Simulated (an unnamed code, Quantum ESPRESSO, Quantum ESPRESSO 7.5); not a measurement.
# Mo(100), 5 layers, one monolayer of Br on hollow sites: vacuum level and surface dipole

Wanted: work functions and the surface dipole of Mo(100), 5 layers, one monolayer of Br on hollow sites at several levels, with their cost.

Main program and level: Quantum ESPRESSO 7.5; plane-wave DFT, PBE, GBRV ultrasoft pseudopotentials (geometry and cross-check by the unnamed code with PAW datasets; geometry under PBE).

## Step 1: The starting structure

The cell holds 6 atoms: 5 Mo and 1 Br. Its edges and angles: a = 3.150 Å, b = 3.150 Å, c = 25.300 Å, α = 90.0°, β = 90.0°, γ = 90.0°. It derives from Mo. Vacuum lies along c.

This run has no spin polarisation although its electron count is odd. A spin-polarised state was not tried and may lie lower.

## Step 2: Relaxation with the unnamed code

The geometry comes first, from a plane-wave PAW code, so that the later runs on this slab share one structure.

input.yaml

```yaml
crystal:
  lattice:
    - [3.15, 0.0, 0.0]
    - [0.0, 3.15, 0.0]
    - [0.0, 0.0, 25.3]
  atoms:
    - { symbol: Mo, position: [0.0, 0.0, 0.3280632411] }
    - { symbol: Mo, position: [0.5, 0.5, 0.3903162055] }
    - { symbol: Mo, position: [0.0, 0.0, 0.45256917] }
    - { symbol: Mo, position: [0.5, 0.5, 0.5148221344] }
    - { symbol: Mo, position: [0.0, 0.0, 0.5770750988] }
    - { symbol: Br, position: [0.5, 0.5, 0.6401473784] }
kpoints:
  mp_grid: { grid: [8, 8, 1] }
hamiltonian:
  xc: pbe
scf:
  occupations: { method: fermi_dirac, width: 0.1 }
  convergence: { dr2_threshold: 1.0e-08 }
efield:
  axis: 3
  dipole_correction: true
  ramp_position: 0.97
  ramp_width: 0.04
relax:
  f_tol: 0.01
  constraints: [{ sites: [0, 1, 2] }]
output:
  write_potential: true
  write_density: true
  volumetric_format: npy
```

Launch:

```sh
dft run input.yaml --threads 4 --pin off --max-ram 8192MiB --backend cpu --events-out ev --progress --plain --runs-dir out
```

Numbers of over 12 decimals in the logs are rounded to 6 here.

The log of the run:

```text
Engine: dft, aarch64-unknown-linux-gnu
Pseudopotentials: kind: paw
Pseudopotential: Mo, paw, valence charge 14, recommended cutoff 420 eV (normal), Mo.paw
Pseudopotential: Br, paw, valence charge 7, recommended cutoff 420 eV (normal), Br.paw
Functional definition: PBE
  parameter kappa = 0.804
  parameter beta = 0.066725
  exchange = pbe_x(kappa = kappa, mu = beta*pi^2/3)
  correlation = pbe_c(beta = beta)
Crystal: 6 atoms, lattice volume = 251.039 Å³
Basis set: ecut = 420 eV, 4957 PW (Γ), exchange–correlation on 48×48×360 points (8 copies of the dense FFT grid, shifted against one another)
Bands: 47, of which v1, the nominal top of the filled ones, is band 39 counted from 1 (38 counted from 0)
Symmetry: 8 space group operations
Space group: P4mm (ITA 99), of the structure as read, at distance tolerance 6.3e-5 Å
k-points: 15 of 64
Non-local potential: Mo, projectors of the file, l = 0: 3, l = 1: 2, l = 2: 2, l = 3: 1
Non-local potential: Br, projectors of the file, l = 0: 2, l = 1: 2, l = 2: 2
PAW form: soft (Blöchl's): semilocal exchange-correlation on the pseudo side does not see the compensation charge
PAW one-centre angular grid: Mo, 590 points (default); XC on 64 Gauss nodes
PAW one-centre angular grid: Br, 110 points (default); XC on 64 Gauss nodes
Initial density: superposition of atomic densities (neutral atoms: chi_scale 0, normalization atom), corrected by the library's trained network
Initial wavefunctions: pseudopotential atomic-orbital guess
Functional: x = pbe(κ = 0.804, μ = 0.219515), c = pbe(β = 0.066725)
SCF iter   1: F=—  HF=-27560.731236 eV  |F-HF|=—  |Δ(HF+E_count)|=         —  Δρ=1.21e-2  dr2=6.29e0  ethr=1.77e-3  p=-0.016 e·Å  D=-1.12e-2 V/Å  ΔV_dip=0.28 eV  dr2_dipole=2.33e0  V_vac-E_F(+/−)=4.10/3.82 eV  ⟨swp⟩=8.5  Hψ=3393  notcnv=0
efield: sawtooth ramp at fractional position 0.9700 (set: `efield.ramp_position`, or a place that a band, a saddle search or an elastic batch's reference lends), width 0.0400; the density the first Hamiltonian is built on has a dipole p = -0.016 e·Å; the dipole correction subtracts the counter field D = -1.12e-2 V/Å, which shifts the + side's vacuum level by +0.28 eV against the − side's; the planar-averaged density in the ramp window peaks in size at 2.0e-5 e/Å³
preconditioner: auto → LDOS  [metal: Δε(μ)=0.152 eV  Ē_g=4.971 eV  σ=0.100 eV  W_gap=0.36  n_scr=54 (ndim 8)  ℏωp=14.3 eV  f_vac=0.551  D(μ)=4.99/eV (n_scr^D=14)  β→1.0]
SCF iter   2: F=—  HF=-27560.657338 eV  |F-HF|=—  |Δ(HF+E_count)|=   7.39e-2  Δρ=7.60e-3  dr2=1.07e0  ethr=1.77e-3  p=-0.009 e·Å  D=-6.20e-3 V/Å  ΔV_dip=0.16 eV  dr2_dipole=2.50e-1  V_vac-E_F(+/−)=4.17/4.01 eV  ⟨swp⟩=2.2  Hψ=922  notcnv=0
SCF iter   3: F=—  HF=-27560.621207 eV  |F-HF|=—  |Δ(HF+E_count)|=   3.61e-2  Δρ=1.41e-3  dr2=1.54e-2  ethr=1.39e-3  p=-0.011 e·Å  D=-7.97e-3 V/Å  ΔV_dip=0.20 eV  dr2_dipole=2.96e-3  V_vac-E_F(+/−)=4.19/3.99 eV  ⟨swp⟩=2.0  Hψ=823  notcnv=0
SCF iter   4: F=—  HF=-27560.621502 eV  |F-HF|=—  |Δ(HF+E_count)|=   2.95e-4  Δρ=4.08e-4  dr2=2.40e-3  ethr=2.00e-5  p=-0.011 e·Å  D=-7.83e-3 V/Å  ΔV_dip=0.20 eV  dr2_dipole=8.64e-4  V_vac-E_F(+/−)=4.19/3.99 eV  ⟨swp⟩=2.3  Hψ=945  notcnv=0
SCF iter   5: F=—  HF=-27560.621465 eV  |F-HF|=—  |Δ(HF+E_count)|=   3.74e-5  Δρ=1.38e-4  dr2=1.17e-4  ethr=3.12e-6  p=-0.011 e·Å  D=-7.68e-3 V/Å  ΔV_dip=0.19 eV  dr2_dipole=2.11e-5  V_vac-E_F(+/−)=4.19/4.00 eV  ⟨swp⟩=1.8  Hψ=831  notcnv=0
SCF iter   6: F=—  HF=-27560.621474 eV  |F-HF|=—  |Δ(HF+E_count)|=   9.31e-6  Δρ=7.24e-5  dr2=5.50e-5  ethr=1.52e-7  p=-0.010 e·Å  D=-7.48e-3 V/Å  ΔV_dip=0.19 eV  dr2_dipole=1.45e-6  V_vac-E_F(+/−)=4.19/4.00 eV  ⟨swp⟩=2.8  Hψ=1090  notcnv=0
SCF iter   7: F=—  HF=-27560.621469 eV  |F-HF|=—  |Δ(HF+E_count)|=   5.18e-6  Δρ=2.26e-5  dr2=4.71e-6  ethr=7.15e-8  p=-0.010 e·Å  D=-7.35e-3 V/Å  ΔV_dip=0.19 eV  dr2_dipole=4.48e-9  V_vac-E_F(+/−)=4.19/4.00 eV  ⟨swp⟩=1.9  Hψ=793  notcnv=0
SCF iter   8: F=—  HF=-27560.621566 eV  |F-HF|=—  |Δ(HF+E_count)|=   9.71e-5  Δρ=9.50e-6  dr2=4.81e-7  ethr=6.12e-9  p=-0.010 e·Å  D=-7.23e-3 V/Å  ΔV_dip=0.18 eV  dr2_dipole=5.83e-8  V_vac-E_F(+/−)=4.19/4.01 eV  ⟨swp⟩=2.1  Hψ=992  notcnv=0
SCF iter   9: F=—  HF=-27560.621566 eV  |F-HF|=—  |Δ(HF+E_count)|=   1.04e-7  Δρ=2.08e-6  dr2=2.64e-8  ethr=6.24e-10  p=-0.010 e·Å  D=-7.19e-3 V/Å  ΔV_dip=0.18 eV  dr2_dipole=3.59e-9  V_vac-E_F(+/−)=4.19/4.01 eV  ⟨swp⟩=2.5  Hψ=1138  notcnv=0
SCF iter  10: F=-27560.621566 eV  HF=-27560.621566 eV  |F-HF|=7.09e-10  |Δ(HF+E_count)|=   1.82e-8  Δρ=9.63e-7  dr2=7.20e-9  ethr=1.30e-11  p=-0.010 e·Å  D=-7.17e-3 V/Å  ΔV_dip=0.18 eV  dr2_dipole=3.18e-10  V_vac-E_F(+/−)=4.19/4.01 eV  ⟨swp⟩=11.1  Hψ=5438  notcnv=0
SCF 1 converged in 10 iterations: F = -27560.621566 eV  dr2 = 7.20e-9
  greatest PAW one-centre occupation: 0.998 electrons in one spin orbital (limit 2), on the Mo atom at site 0 (counted from 0), in its partial waves of l = 0
relax step   1: F+E_penalty+E_count = -27560.62156588 eV  Δ(F+E_penalty+E_count) = +0.000e0 eV  max|allowed force component| = 1.005e0 eV/Å  Δτ_max = 0.0000 Å  (10 SCF iters, accepted)
Initial density: handed on by an earlier stage of this run
Initial wavefunctions: those handed on with the density
iter 1 solved again at ethr=1.36e-3 eV; its pass at ethr=3.10e-3 eV (dr2=1.05e0 eV) is discarded
SCF iter   1: F=—  HF=-27560.808500 eV  |F-HF|=—  |Δ(HF+E_count)|=         —  Δρ=1.23e-2  dr2=1.01e0  ethr=1.36e-3  p=-0.010 e·Å  D=-7.17e-3 V/Å  ΔV_dip=0.18 eV  dr2_dipole=3.28e-2  V_vac-E_F(+/−)=4.24/4.06 eV  ⟨swp⟩=1.9  Hψ=2813  notcnv=0
efield: sawtooth ramp at fractional position 0.9700 (set: `efield.ramp_position`, or a place that a band, a saddle search or an elastic batch's reference lends), width 0.0400; the density the first Hamiltonian is built on has a dipole p = -0.010 e·Å; the dipole correction subtracts the counter field D = -7.17e-3 V/Å, which shifts the + side's vacuum level by +0.18 eV against the − side's; the planar-averaged density in the ramp window peaks in size at 1.9e-6 e/Å³
preconditioner: auto → LDOS  [metal: Δε(μ)=0.099 eV  Ē_g=4.928 eV  σ=0.100 eV  W_gap=0.23  n_scr=54 (ndim 8)  ℏωp=14.3 eV  f_vac=0.544  D(μ)=5.15/eV (n_scr^D=14)  β→1.0]
SCF iter   2: F=—  HF=-27560.719129 eV  |F-HF|=—  |Δ(HF+E_count)|=   8.94e-2  Δρ=5.32e-3  dr2=1.62e-1  ethr=1.32e-3  p=-0.041 e·Å  D=-2.97e-2 V/Å  ΔV_dip=0.75 eV  dr2_dipole=1.23e-2  V_vac-E_F(+/−)=4.74/3.98 eV  ⟨swp⟩=2.7  Hψ=1168  notcnv=0
[...]
SCF iter   3: F=—  HF=-27560.751693 eV  |F-HF|=—  |Δ(HF+E_count)|=   7.15e-3  Δρ=1.47e-3  dr2=1.22e-2  ethr=9.64e-5  p=-0.037 e·Å  D=-2.64e-2 V/Å  ΔV_dip=0.67 eV  dr2_dipole=4.93e-5  V_vac-E_F(+/−)=4.65/3.98 eV  ⟨swp⟩=2.1  Hψ=1120  notcnv=0
SCF iter   4: F=—  HF=-27560.750410 eV  |F-HF|=—  |Δ(HF+E_count)|=   1.28e-3  Δρ=3.31e-4  dr2=9.80e-4  ethr=1.59e-5  p=-0.036 e·Å  D=-2.60e-2 V/Å  ΔV_dip=0.66 eV  dr2_dipole=8.41e-6  V_vac-E_F(+/−)=4.63/3.98 eV  ⟨swp⟩=2.7  Hψ=1001  notcnv=0
SCF iter   5: F=—  HF=-27560.750310 eV  |F-HF|=—  |Δ(HF+E_count)|=   1.00e-4  Δρ=8.85e-5  dr2=6.93e-5  ethr=1.27e-6  p=-0.036 e·Å  D=-2.58e-2 V/Å  ΔV_dip=0.65 eV  dr2_dipole=2.40e-7  V_vac-E_F(+/−)=4.63/3.98 eV  ⟨swp⟩=2.9  Hψ=1020  notcnv=0
SCF iter   6: F=—  HF=-27560.750323 eV  |F-HF|=—  |Δ(HF+E_count)|=   1.29e-5  Δρ=4.28e-5  dr2=9.62e-6  ethr=9.00e-8  p=-0.036 e·Å  D=-2.57e-2 V/Å  ΔV_dip=0.65 eV  dr2_dipole=1.90e-7  V_vac-E_F(+/−)=4.63/3.98 eV  ⟨swp⟩=2.3  Hψ=1052  notcnv=0
SCF iter   7: F=—  HF=-27560.750414 eV  |F-HF|=—  |Δ(HF+E_count)|=   9.05e-5  Δρ=1.20e-5  dr2=8.35e-7  ethr=1.25e-8  p=-0.036 e·Å  D=-2.56e-2 V/Å  ΔV_dip=0.65 eV  dr2_dipole=2.38e-8  V_vac-E_F(+/−)=4.63/3.98 eV  ⟨swp⟩=2.3  Hψ=949  notcnv=0
SCF iter   8: F=—  HF=-27560.750414 eV  |F-HF|=—  |Δ(HF+E_count)|=   3.18e-7  Δρ=2.96e-6  dr2=2.75e-8  ethr=1.08e-9  p=-0.035 e·Å  D=-2.56e-2 V/Å  ΔV_dip=0.65 eV  dr2_dipole=4.82e-10  V_vac-E_F(+/−)=4.63/3.98 eV  ⟨swp⟩=2.7  Hψ=1115  notcnv=0
SCF iter   9: F=-27560.750414 eV  HF=-27560.750414 eV  |F-HF|=6.19e-9  |Δ(HF+E_count)|=   3.42e-8  Δρ=1.06e-6  dr2=6.78e-9  ethr=1.30e-11  p=-0.035 e·Å  D=-2.56e-2 V/Å  ΔV_dip=0.65 eV  dr2_dipole=2.87e-10  V_vac-E_F(+/−)=4.63/3.98 eV  ⟨swp⟩=10.9  Hψ=5340  notcnv=0
SCF 3 converged in 9 iterations: F = -27560.750414 eV  dr2 = 6.78e-9
relax step   3: F+E_penalty+E_count = -27560.75041408 eV  Δ(F+E_penalty+E_count) = -5.219e-2 eV  max|allowed force component| = 1.924e-1 eV/Å  Δτ_max = 0.0847 Å  (9 SCF iters, accepted)
[...]
relax step   4: F+E_penalty+E_count = -27560.75260089 eV  Δ(F+E_penalty+E_count) = -2.187e-3 eV  max|allowed force component| = 8.183e-2 eV/Å  Δτ_max = 0.0133 Å  (8 SCF iters, accepted)
[...]
relax step   5: F+E_penalty+E_count = -27560.75320789 eV  Δ(F+E_penalty+E_count) = -6.070e-4 eV  max|allowed force component| = 1.366e-2 eV/Å  Δτ_max = 0.0143 Å  (8 SCF iters, accepted)
SCF iter   1: F=—  HF=-27560.753147 eV  |F-HF|=—  |Δ(HF+E_count)|=         —  Δρ=1.15e-4  dr2=3.70e-4  ethr=2.06e-5  p=-0.039 e·Å  D=-2.84e-2 V/Å  ΔV_dip=0.72 eV  dr2_dipole=1.73e-4  V_vac-E_F(+/−)=4.70/3.99 eV  ⟨swp⟩=1.1  Hψ=946  notcnv=0
efield: sawtooth ramp at fractional position 0.9700 (set: `efield.ramp_position`, or a place that a band, a saddle search or an elastic batch's reference lends), width 0.0400; the density the first Hamiltonian is built on has a dipole p = -0.039 e·Å; the dipole correction subtracts the counter field D = -2.84e-2 V/Å, which shifts the + side's vacuum level by +0.72 eV against the − side's; the planar-averaged density in the ramp window peaks in size at 1.2e-6 e/Å³
preconditioner: auto → LDOS  [metal: Δε(μ)=0.046 eV  Ē_g=4.811 eV  σ=0.100 eV  W_gap=0.12  n_scr=54 (ndim 8)  ℏωp=14.3 eV  f_vac=0.544  D(μ)=5.50/eV (n_scr^D=16)  β→1.0]
SCF iter   2: F=—  HF=-27560.753130 eV  |F-HF|=—  |Δ(HF+E_count)|=   1.72e-5  Δρ=3.94e-5  dr2=6.61e-6  ethr=4.81e-7  p=-0.039 e·Å  D=-2.82e-2 V/Å  ΔV_dip=0.71 eV  dr2_dipole=5.36e-7  V_vac-E_F(+/−)=4.70/3.99 eV  ⟨swp⟩=2.0  Hψ=1082  notcnv=0
SCF iter   3: F=—  HF=-27560.753232 eV  |F-HF|=—  |Δ(HF+E_count)|=   1.02e-4  Δρ=3.15e-5  dr2=6.04e-6  ethr=8.58e-9  p=-0.039 e·Å  D=-2.82e-2 V/Å  ΔV_dip=0.71 eV  dr2_dipole=8.13e-8  V_vac-E_F(+/−)=4.70/3.99 eV  ⟨swp⟩=3.0  Hψ=1515  notcnv=0
SCF iter   4: F=—  HF=-27560.753232 eV  |F-HF|=—  |Δ(HF+E_count)|=   5.00e-7  Δρ=1.00e-5  dr2=5.95e-7  ethr=7.84e-9  p=-0.039 e·Å  D=-2.81e-2 V/Å  ΔV_dip=0.71 eV  dr2_dipole=1.95e-8  V_vac-E_F(+/−)=4.70/3.99 eV  ⟨swp⟩=2.3  Hψ=944  notcnv=0
SCF iter   5: F=—  HF=-27560.753232 eV  |F-HF|=—  |Δ(HF+E_count)|=   5.10e-8  Δρ=2.33e-6  dr2=5.80e-8  ethr=7.72e-10  p=-0.039 e·Å  D=-2.81e-2 V/Å  ΔV_dip=0.71 eV  dr2_dipole=5.34e-10  V_vac-E_F(+/−)=4.70/3.99 eV  ⟨swp⟩=2.0  Hψ=1080  notcnv=0
SCF iter   6: F=-27560.753232 eV  HF=-27560.753232 eV  |F-HF|=2.57e-9  |Δ(HF+E_count)|=   1.49e-8  Δρ=7.12e-7  dr2=2.36e-9  ethr=1.30e-11  p=-0.039 e·Å  D=-2.81e-2 V/Å  ΔV_dip=0.71 eV  dr2_dipole=1.21e-11  V_vac-E_F(+/−)=4.70/3.99 eV  ⟨swp⟩=10.8  Hψ=5199  notcnv=0
SCF 6 converged in 6 iterations: F = -27560.753232 eV  dr2 = 2.36e-9
relax step   6: F+E_penalty+E_count = -27560.75323165 eV  Δ(F+E_penalty+E_count) = -2.375e-5 eV  max|allowed force component| = 1.599e-3 eV/Å  Δτ_max = 0.0042 Å  (6 SCF iters, accepted)
NSCF: frozen V_eff on 15 k-points
the band table was solved once a step of the walk had ended and its energy, with any forces and stress, was formed, with the checks that follow a solve (3114 applications of the Hamiltonian). They found nothing against the state; the energy, forces and stress were not computed again (output.eigenvalues in the input reference)
SCF converged after 6 iterations
Free energy (F): -27560.753232 eV
Harris-Foulkes:  -27560.753232 eV  (|F-HF|=2.57e-9)
Internal energy: -27560.569081 eV  (E = F + TS)
E sigma→0 (E₀):  -27560.661156 eV
Entropy (-TS):   -0.184150 eV (-30.692 meV/atom)
Fermi energy:    4.693103 eV
Dipole field:    D = -0.028140 V/Å  (p = -0.039040 e·Å, saw-weighted, corrected)
Work function:   Φ+ = 4.6988 eV   Φ− = 3.9868 eV
Levels:          The Fermi level and band energies are counted from a zero that moves with the ramp; work functions are not
--- Per-component energies (eV) ---
  E_band       = -1425.410141
  E_kinetic    = 2331.961842
  E_local      = -99691.455349  (includes V_loc(G=0)·N_el)
  E_nonlocal   = 787.571200
  E_hartree    = 48561.002541
  E_xc         = -1177.176969
  E_vxc        = -1242.275295  (∫ρ·V_xc dr)
  E_paw        = -18253.664250  (= ΣΔE_a)
  E_vpaw       = -732.122182  (= ΣTr[D̂ρ^β])
  E_aug_tail   = 0.000226  (compensation charges beyond the density's cutoff)
  E_efield     = 0.000549  (sawtooth field / dipole correction)
  E_vefield    = -1.088969  (∫n·V_field dr)
  E_ewald      = 39881.191129
  E_smearing   = -0.184150  (= −TS)
  E_closure    = 0.000000  (closes the sum)
  Σ components = -27560.753232   (vs F -27560.753232, Δ=0.00e0)
--- Forces (eV/Å), atoms counted from 1 ---
  atom   1  Mo     0.00000000    -0.00000000     1.39817158
  atom   2  Mo    -0.00000000     0.00000000    -1.39436885
  atom   3  Mo    -0.00000000     0.00000000    -0.00594425
  atom   4  Mo    -0.00000000    -0.00000000    -0.00008254
  atom   5  Mo     0.00000000    -0.00000000     0.00159883
  atom   6  Br     0.00000000     0.00000000     0.00064924
  max |Σ_I F_I| component: 2.40e-5 eV/Å
--- Band table (eV; the first three rows and the last of 15) ---
  k-point 0: bands = [... 35 lower, 3.9651, 3.9651, 4.1218, 4.6650, 4.7596, 4.8613, 4.8613, 5.7994, ... 4 higher]
  k-point 1: bands = [... 35 lower, 4.0669, 4.1007, 4.2316, 4.2868, 4.7112, 5.3003, 5.3025, 5.5427, ... 4 higher]
  k-point 2: bands = [... 35 lower, 3.8267, 3.8848, 3.9720, 4.5045, 5.0458, 5.4048, 5.6419, 5.6474, ... 4 higher]
  k-point 14: bands = [... 35 lower, 4.3759, 4.4282, 5.4146, 6.2640, 6.7212, 6.7453, 6.8670, 6.8670, ... 4 higher]
--- Relaxed structure (6 steps of the walk, 6 accepted, 0 SCFs on fresh bases) ---
  F+E_penalty+E_count = -27560.75323165 eV   max|allowed force component| = 1.599e-3 eV/Å
  atoms:
    - { symbol: Mo, position: [0.0, 0.0, 0.3280632411] }
    - { symbol: Mo, position: [0.500000, 0.500000, 0.3903162055] }
    - { symbol: Mo, position: [0.0, 0.0, 0.452569] }
    - { symbol: Mo, position: [0.500000, 0.500000, 0.513198] }
    - { symbol: Mo, position: [1.640592586344187e-19, 0, 0.577180] }
    - { symbol: Br, position: [0.500000, 0.500000, 0.648616] }
```

Wall time 19 s (4 threads of Arm Neoverse V2, shared host); peak memory 0.63 GiB; 72 s of CPU time.

Relaxation path:

| step | energy less that of the first step (eV) | largest force component (eV/Å) |
| --- | --- | --- |
| 1 | 0.0000 | 1.0050 |
| 2 | -0.0767 | 1.2552 |
| 3 | -0.1288 | 0.1924 |
| 4 | -0.1310 | 0.0818 |
| 5 | -0.1316 | 0.0137 |
| 6 | -0.1317 | 0.0016 |

The atoms that moved most (Å):

| atom | dx | dy | dz | length |
| --- | --- | --- | --- | --- |
| Br6 | 0.000 | 0.000 | 0.214 | 0.214 |
| Mo4 | 0.000 | 0.000 | -0.041 | 0.041 |

The relaxation lowers the energy by 22 meV an atom. Held were the atoms numbered 1, 2 and 3; the forces quoted are those on the free ones.

This step gave:

```
free energy                     : -27560.7532 eV
energy at zero smearing         : -27560.6612 eV
smearing term TS                : 0.1842 eV
Fermi energy                    : 4.693 eV
symmetry operations             : 8
work function of the upper face : 4.699 eV
work function of the lower face : 3.987 eV
dipole along the normal         : -0.03904 e·Å
```

(Part 1 of 7 ends here.)

[Logs are printed without paths, hosts, clocks, repeated set-up lines and the standing remarks that a program may print on its own settings, such as how far it seeks lower states.]

[Hosts, paths, dates, database ids (printed as entryN), source tags and the programs' standing remarks are cut or masked in the printed files.]

[Maps of the electrostatic potential energy from the unnamed code leave out the sawtooth potential of an applied field or a dipole correction, so their vacuum need not be flat; planar profiles and work functions include it.]
